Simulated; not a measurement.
# Amorphous B2O3: valence band and core levels, part 5 of 8

How wide do site differences make the core lines of amorphous B2O3?

DFT, PBE, plane-wave PAW, scalar-relativistic; PAW set soft_1.

So far. Step 5 (Dynamics at 300 K): Beyond half the shortest lattice vector, 4.0 Å, g(r) counts periodic images.

## (6) Relaxation

The quenched cell is relaxed to a local minimum.

The input, input.yaml:

```yaml
crystal:
  lattice:
    - [7.936535026, 0.0, 0.0]
    - [0.0, 7.936535026, 0.0]
    - [0.0, 0.0, 7.936535026]
  atoms:
    - { symbol: B, position: [0.5259023703, 0.7281755541, 0.4894145615] }
    - { symbol: B, position: [0.3291921153, 1.2660196113, 0.2323286845] }
    - { symbol: B, position: [0.5246361926, 0.421359884, 0.4643044921] }
    - { symbol: B, position: [0.1962296057, 0.1787148042, 0.7500777594] }
    - { symbol: B, position: [0.5793754501, 0.2218834773, 0.0639691851] }
    - { symbol: B, position: [0.0095794579, 0.254400833, 0.3137930044] }
    - { symbol: B, position: [0.6547567752, 0.6813453103, 0.223069596] }
    - { symbol: B, position: [0.7943531869, 0.4755147327, 0.0517531601] }
    - { symbol: B, position: [0.9747399748, 0.4264215501, 0.8135607542] }
    - { symbol: B, position: [0.8323938334, 0.3398614398, 0.5574101293] }
    - { symbol: B, position: [0.1879578002, 0.6487921487, 0.8432658937] }
    - { symbol: B, position: [0.8403813447, 1.0627382482, 1.1205813145] }
    - { symbol: B, position: [0.4787587875, 0.6920042821, 0.9637705613] }
    - { symbol: B, position: [0.4397563011, 0.979072458, 0.6480194336] }
    - { symbol: B, position: [-0.0269731116, 0.8642934057, 0.9133585679] }
    - { symbol: B, position: [0.6817258729, 0.8879722613, 0.7987155601] }
    - { symbol: O, position: [0.8578142038, 0.8814711345, 0.7825497666] }
    - { symbol: O, position: [0.4795837437, 0.5743207673, 0.5403116352] }
    - { symbol: O, position: [0.5879403031, 0.7503784644, 0.8433659997] }
    - { symbol: O, position: [0.6788159318, 1.0775133239, 0.0514324269] }
    - { symbol: O, position: [0.4191669212, 0.8643935723, 0.5218417491] }
    - { symbol: O, position: [0.3066599641, 1.0942138299, 0.6713774319] }
    - { symbol: O, position: [0.4107292584, 1.2051928504, 0.0985011753] }
    - { symbol: O, position: [-0.0556087433, 0.9310272512, 1.0750222289] }
    - { symbol: O, position: [-0.0208012597, 1.3043222418, 0.4713172696] }
    - { symbol: O, position: [0.1037174049, 0.5408157366, -0.2560142559] }
    - { symbol: O, position: [0.1390222903, 0.8086613257, -0.1144334199] }
    - { symbol: O, position: [0.9516984935, 0.4702129903, 0.9842404722] }
    - { symbol: O, position: [0.6604752721, 0.7460198618, 0.3854837435] }
    - { symbol: O, position: [0.5918089939, 1.0210323328, 0.7207677279] }
    - { symbol: O, position: [0.8333781875, 0.3896606537, 0.7218798637] }
    - { symbol: O, position: [0.8767156396, 1.1802079398, 0.2361510469] }
    - { symbol: O, position: [-0.2055790457, 0.6024102563, 0.1713024401] }
    - { symbol: O, position: [0.6804720927, 0.3482369546, 0.4808012494] }
    - { symbol: O, position: [0.5090902601, 0.7081967054, 1.1326165452] }
    - { symbol: O, position: [0.1600594436, 0.2446521152, 0.2261265422] }
    - { symbol: O, position: [0.3945709204, 0.3478475807, 0.3766248813] }
    - { symbol: O, position: [0.3388352099, 0.5982126355, -0.0767684007] }
    - { symbol: O, position: [0.6507541298, 0.37742565, 0.0403589939] }
    - { symbol: O, position: [0.0805974144, 1.2400618146, 0.8315749411] }
kpoints:
  mp_grid: { grid: [2, 2, 2] }
scf:
  occupations: { method: fermi_dirac, width: 0.03 }
  n_extra_bands: 28
hamiltonian:
  xc: pbe
  pseudopotentials: { kind: paw, paw: { folder: soft_1 } }
output:
  forces: true
relax:
  f_tol: 0.05
  max_steps: 60
```

Run with:

```sh
$ dft run input.yaml --threads 8 --pin off --max-ram 23552MiB --backend cpu --events-out ev --progress --plain --runs-dir out
```

Numbers of over 12 decimals in the logs are rounded to 6 here.

The program printed:

```text
[...]
Crystal: 40 atoms, lattice volume = 499.911 Å³
Basis set: ecut = 420 eV, 9771 PW (Γ), exchange–correlation on 108×108×108 points (8 copies of the dense FFT grid, shifted against one another)
Bands: 124, of which v1, the nominal top of the filled ones, is band 96 counted from 1 (95 counted from 0)
Symmetry: 1 space group operations
[...]
k-points: 8
[...]
SCF iter   1: F=—  HF=-16161.392091 eV  |F-HF|=—  |Δ(HF+E_count)|=         —  Δρ=1.18e-1  dr2=5.94e1  ethr=3.10e-3  ⟨swp⟩=6.0  Hψ=4218  notcnv=0  defer=51
[...]
SCF iter   8: F=-16143.732582 eV  HF=-16143.732618 eV  |F-HF|=3.58e-5  |Δ(HF+E_count)|=   7.29e-6  Δρ=5.80e-5  dr2=2.81e-5  ethr=3.26e-8  ⟨swp⟩=3.0  Hψ=3606  notcnv=0
SCF 1 converged in 8 iterations: F = -16143.732582 eV  dr2 = 2.81e-5
[...]
relax step   1: F+E_penalty+E_count = -16143.73258188 eV  Δ(F+E_penalty+E_count) = +0.000e0 eV  max|allowed force component| = 2.606e0 eV/Å  Δτ_max = 0.0000 Å  (8 SCF iters, dr2 threshold 6.25e-5 eV, accepted)
[...]
SCF iter   6: F=-16144.604762 eV  HF=-16144.604772 eV  |F-HF|=1.01e-5  |Δ(HF+E_count)|=   3.63e-5  Δρ=9.64e-5  dr2=4.91e-5  ethr=5.21e-8  ⟨swp⟩=3.0  Hψ=3643  notcnv=0
SCF 2 converged in 6 iterations: F = -16144.604762 eV  dr2 = 4.91e-5
[...]
relax step   2: F+E_penalty+E_count = -16144.60476215 eV  Δ(F+E_penalty+E_count) = -8.722e-1 eV  max|allowed force component| = 1.601e0 eV/Å  Δτ_max = 0.1929 Å  (6 SCF iters, dr2 threshold 1.00e-4 eV, accepted)
SCF iter   1: F=—  HF=-16145.275821 eV  |F-HF|=—  |Δ(HF+E_count)|=         —  Δρ=1.46e-2  dr2=5.78e-1  ethr=2.76e-3  ⟨swp⟩=4.0  Hψ=2408  notcnv=0  defer=176
[...]
SCF iter   6: F=-16145.101792 eV  HF=-16145.101796 eV  |F-HF|=4.70e-6  |Δ(HF+E_count)|=   1.07e-5  Δρ=6.98e-5  dr2=2.49e-5  ethr=5.21e-8  ⟨swp⟩=2.4  Hψ=3187  notcnv=0
SCF 3 converged in 6 iterations: F = -16145.101792 eV  dr2 = 2.49e-5
[...]
relax step   3: F+E_penalty+E_count = -16145.10179170 eV  Δ(F+E_penalty+E_count) = -4.970e-1 eV  max|allowed force component| = 4.848e-1 eV/Å  Δτ_max = 0.2000 Å  (6 SCF iters, dr2 threshold 1.00e-4 eV, accepted)
[... from here on, the SCF cycles and remarks between the steps are left out ...]
relax step   4: F+E_penalty+E_count = -16145.29323939 eV  Δ(F+E_penalty+E_count) = -1.914e-1 eV  max|allowed force component| = 2.741e-1 eV/Å  Δτ_max = 0.2000 Å  (7 SCF iters, dr2 threshold 2.15e-5 eV, accepted)
relax step   5: F+E_penalty+E_count = -16145.32813492 eV  Δ(F+E_penalty+E_count) = -3.490e-2 eV  max|allowed force component| = 3.482e-1 eV/Å  Δτ_max = 0.2000 Å  (7 SCF iters, dr2 threshold 6.89e-6 eV, accepted)
relax step   6: F+E_penalty+E_count = -16145.34326662 eV  Δ(F+E_penalty+E_count) = -1.513e-2 eV  max|allowed force component| = 3.147e-1 eV/Å  Δτ_max = 0.0514 Å  (6 SCF iters, dr2 threshold 3.88e-5 eV, accepted)
relax step   7: F+E_penalty+E_count = -16145.35647445 eV  Δ(F+E_penalty+E_count) = -1.321e-2 eV  max|allowed force component| = 1.604e-1 eV/Å  Δτ_max = 0.2000 Å  (6 SCF iters, dr2 threshold 8.09e-5 eV, accepted)
relax step   8: F+E_penalty+E_count = -16145.37270789 eV  Δ(F+E_penalty+E_count) = -1.623e-2 eV  max|allowed force component| = 3.205e-1 eV/Å  Δτ_max = 0.0569 Å  (6 SCF iters, dr2 threshold 6.68e-6 eV, accepted)
relax step   9: F+E_penalty+E_count = -16145.40061472 eV  Δ(F+E_penalty+E_count) = -2.791e-2 eV  max|allowed force component| = 1.871e-1 eV/Å  Δτ_max = 0.2000 Å  (7 SCF iters, dr2 threshold 2.67e-5 eV, accepted)
relax step  10: F+E_penalty+E_count = -16145.39631034 eV  Δ(F+E_penalty+E_count) = +4.304e-3 eV  max|allowed force component| = 2.921e-1 eV/Å  Δτ_max = 0.1384 Å  (7 SCF iters, dr2 threshold 1.19e-5 eV, rejected (line search))
relax step  11: F+E_penalty+E_count = -16145.41147723 eV  Δ(F+E_penalty+E_count) = -1.086e-2 eV  max|allowed force component| = 1.327e-1 eV/Å  Δτ_max = 0.0692 Å  (9 SCF iters, accepted)
relax step  12: F+E_penalty+E_count = -16145.42332612 eV  Δ(F+E_penalty+E_count) = -1.185e-2 eV  max|allowed force component| = 6.904e-2 eV/Å  Δτ_max = 0.1000 Å  (6 SCF iters, dr2 threshold 6.00e-6 eV, accepted)
relax step  13: F+E_penalty+E_count = -16145.42520697 eV  Δ(F+E_penalty+E_count) = -1.881e-3 eV  max|allowed force component| = 1.038e-1 eV/Å  Δτ_max = 0.0789 Å  (9 SCF iters, accepted)
relax step  14: F+E_penalty+E_count = -16145.42634294 eV  Δ(F+E_penalty+E_count) = -1.136e-3 eV  max|allowed force component| = 6.313e-2 eV/Å  Δτ_max = 0.0174 Å  (6 SCF iters, dr2 threshold 2.92e-6 eV, accepted)
SCF iter   1: F=—  HF=-16145.433174 eV  |F-HF|=—  |Δ(HF+E_count)|=         —  Δρ=2.87e-3  dr2=2.11e-2  ethr=1.03e-4  ⟨swp⟩=3.5  Hψ=2190  notcnv=0  defer=157
[...]
SCF iter   8: F=-16145.428177 eV  HF=-16145.428177 eV  |F-HF|=2.33e-8  |Δ(HF+E_count)|=   8.93e-9  Δρ=2.68e-6  dr2=2.97e-8  ethr=5.21e-11  ⟨swp⟩=4.0  Hψ=3136  notcnv=0
SCF 15 converged in 8 iterations: F = -16145.428177 eV  dr2 = 2.97e-8
relax step  15: F+E_penalty+E_count = -16145.42817677 eV  Δ(F+E_penalty+E_count) = -1.834e-3 eV  max|allowed force component| = 3.746e-2 eV/Å  Δτ_max = 0.0304 Å  (8 SCF iters, accepted)
SCF converged after 8 iterations
Free energy (F): -16145.428177 eV
[...]
Internal energy: -16145.428177 eV  (E = F + TS)
E sigma→0 (E₀):  -16145.428177 eV
Fermi energy:    3.179230 eV
[...]
--- Forces (eV/Å), atoms counted from 1 ---
  atom   1  B     -0.00842468     0.00473879     0.01063546
  atom   2  B      0.00531578     0.00382328    -0.00349971
  atom   3  B     -0.01562532    -0.00418870     0.00314149
  atom   4  B      0.01946973    -0.00413529    -0.00674462
  atom   5  B     -0.00295929    -0.00710456     0.01155257
  atom   6  B      0.00034352    -0.00404312     0.00000854
  atom   7  B      0.00740899    -0.00293049    -0.00543254
  atom   8  B      0.00762799     0.00021273    -0.01439522
  atom   9  B      0.02695933    -0.01690264     0.00789898
  atom  10  B     -0.00130680     0.00241705     0.01354074
  atom  11  B     -0.00693905    -0.00754937     0.00487234
  atom  12  B     -0.00093838     0.00302366    -0.00927265
  atom  13  B      0.00069987    -0.00310333     0.00336899
  atom  14  B     -0.01810709     0.02590395     0.00860969
  atom  15  B      0.00824196     0.00371993    -0.00931297
  atom  16  B      0.00669413     0.00276277    -0.00148591
  atom  17  O     -0.00260511     0.00195385    -0.00043687
  atom  18  O      0.00425976     0.00333952    -0.00156058
  atom  19  O     -0.00261009     0.00017573     0.00405683
  atom  20  O     -0.00134500     0.00323798    -0.00282932
  atom  21  O      0.00231578    -0.01488653    -0.01095771
  atom  22  O      0.02320766    -0.00651189    -0.00795645
  atom  23  O     -0.00189883    -0.00269146     0.00136314
  atom  24  O     -0.00167634     0.00199369     0.00785480
  atom  25  O     -0.00402795     0.00836490     0.00436215
  atom  26  O      0.00386306     0.00690272    -0.00894463
  atom  27  O     -0.00024149    -0.00058503     0.00088128
  atom  28  O     -0.02561040     0.00810192     0.01236506
  atom  29  O      0.00481860    -0.00029835    -0.00123939
  atom  30  O      0.01044272    -0.00429178    -0.00616293
  atom  31  O     -0.00982924    -0.00071660    -0.00519803
  atom  32  O      0.00797379     0.00128681     0.00312631
  atom  33  O     -0.00418031    -0.00078978     0.00540866
  atom  34  O      0.00773746     0.00557210    -0.01990513
  atom  35  O     -0.00111281    -0.00271654    -0.00034443
  atom  36  O     -0.00645228    -0.00297837    -0.00074475
  atom  37  O      0.00455688    -0.00089363     0.00269795
  atom  38  O      0.00332144     0.00180764    -0.00123078
  atom  39  O     -0.00195453    -0.00206639     0.00377475
  atom  40  O     -0.03746181     0.00009763     0.00813971
  max |Σ_I F_I| component: 5.28e-5 eV/Å
--- Relaxed structure (15 steps of the walk, 14 accepted, 0 SCFs on fresh bases) ---
  F+E_penalty+E_count = -16145.42817677 eV   max|allowed force component| = 3.746e-2 eV/Å
  atoms:
    - { symbol: B, position: [0.485280, 0.752945, 0.446755] }
    - { symbol: B, position: [0.324732, 1.233769, 0.271530] }
    - { symbol: B, position: [0.510305, 0.434584, 0.448747] }
    - { symbol: B, position: [0.223965, 0.170136, 0.767331] }
    - { symbol: B, position: [0.580654, 0.213524, 0.093702] }
    - { symbol: B, position: [0.00190777, 0.232774, 0.341719] }
    - { symbol: B, position: [0.628454, 0.714596, 0.186066] }
    - { symbol: B, position: [0.777872, 0.468857, 0.078466] }
    - { symbol: B, position: [0.964815, 0.409700, 0.835658] }
    - { symbol: B, position: [0.825138, 0.376965, 0.557910] }
    - { symbol: B, position: [0.190678, 0.643210, 0.844894] }
    - { symbol: B, position: [0.842060, 1.061731, 1.132191] }
    - { symbol: B, position: [0.491724, 0.686444, 0.909683] }
    - { symbol: B, position: [0.471248, 0.994604, 0.639821] }
    - { symbol: B, position: [-0.00640754, 0.874179, 0.925333] }
    - { symbol: B, position: [0.717431, 0.872545, 0.766821] }
    - { symbol: O, position: [0.886577, 0.878537, 0.790151] }
    - { symbol: O, position: [0.433201, 0.590260, 0.463008] }
    - { symbol: O, position: [0.625944, 0.732061, 0.810537] }
    - { symbol: O, position: [0.688000, 1.081639, 0.053231] }
    - { symbol: O, position: [0.400991, 0.878022, 0.538209] }
    - { symbol: O, position: [0.367964, 1.115770, 0.717964] }
    - { symbol: O, position: [0.415312, 1.178373, 0.133240] }
    - { symbol: O, position: [-0.038013, 0.952944, 1.075522] }
    - { symbol: O, position: [-0.025417, 1.342504, 0.471673] }
    - { symbol: O, position: [0.076198, 0.534998, -0.218256] }
    - { symbol: O, position: [0.149226, 0.799556, -0.090224] }
    - { symbol: O, position: [0.921857, 0.408517, 1.009971] }
    - { symbol: O, position: [0.612055, 0.797087, 0.338732] }
    - { symbol: O, position: [0.637503, 1.002095, 0.682702] }
    - { symbol: O, position: [0.825249, 0.381363, 0.728499] }
    - { symbol: O, position: [0.863491, 1.147903, 0.280572] }
    - { symbol: O, position: [-0.226162, 0.629169, 0.147162] }
    - { symbol: O, position: [0.677871, 0.410737, 0.473393] }
    - { symbol: O, position: [0.493160, 0.721840, 1.079249] }
    - { symbol: O, position: [0.156178, 0.202935, 0.270556] }
    - { symbol: O, position: [0.406270, 0.301901, 0.408400] }
    - { symbol: O, position: [0.359477, 0.602623, -0.161121] }
    - { symbol: O, position: [0.627627, 0.379655, 0.092217] }
    - { symbol: O, position: [0.088269, 1.224006, 0.821810] }
```

The job ended after 54 s (8 threads of Arm Neoverse V2, shared host; peak memory 2.4 GiB; 6.8 min of CPU time).

Relaxation path:

| step | energy less that of the first step (eV) | largest force component (eV/Å) |
| --- | --- | --- |
| 1 | 0.0000 | 2.6056 |
| 2 | -0.8722 | 1.6012 |
| 3 | -1.3692 | 0.4848 |
| 4 | -1.5607 | 0.2741 |
| 5 | -1.5956 | 0.3482 |
| 6 | -1.6107 | 0.3147 |
| 7 | -1.6239 | 0.1604 |
| 8 | -1.6401 | 0.3205 |
| 9 | -1.6680 | 0.1871 |
| 10 | -1.6637 | 0.2921 |
| 11 | -1.6789 | 0.1327 |
| 12 | -1.6907 | 0.0690 |
| 13 | -1.6926 | 0.1038 |
| 14 | -1.6938 | 0.0631 |
| 15 | -1.6956 | 0.0375 |

Relaxation step 10 was tried and not accepted.

The atoms that moved most (Å):

| atom | dx | dy | dz | length |
| --- | --- | --- | --- | --- |
| O18 | -0.368 | 0.127 | -0.614 | 0.727 |
| O38 | 0.164 | 0.035 | -0.669 | 0.690 |
| O29 | -0.384 | 0.405 | -0.371 | 0.671 |
| O22 | 0.487 | 0.171 | 0.370 | 0.635 |
| O28 | -0.237 | -0.490 | 0.204 | 0.581 |
| B1 | -0.322 | 0.197 | -0.339 | 0.507 |
| O34 | -0.021 | 0.496 | -0.059 | 0.500 |
| O30 | 0.363 | -0.150 | -0.302 | 0.495 |

This step gave:

- free energy: -16145.4282 eV
- Fermi energy: 3.179 eV
- gap by band count: 5.567 eV

The relaxation ends 42 meV an atom lower, with a largest force component of 0.037 eV/Å.

[end of part 5 of 8]

[Logs are printed without paths, hosts, clocks, repeated set-up lines and the standing remarks that a program may print on its own settings, such as how far it seeks lower states.]

[Hosts, paths, dates, database ids (printed as entryN), source tags and the programs' standing remarks are cut or masked in the printed files.]

[Maps of the electrostatic potential energy from the program leave out the sawtooth potential of an applied field or a dipole correction, so their vacuum need not be flat; work functions include it.]
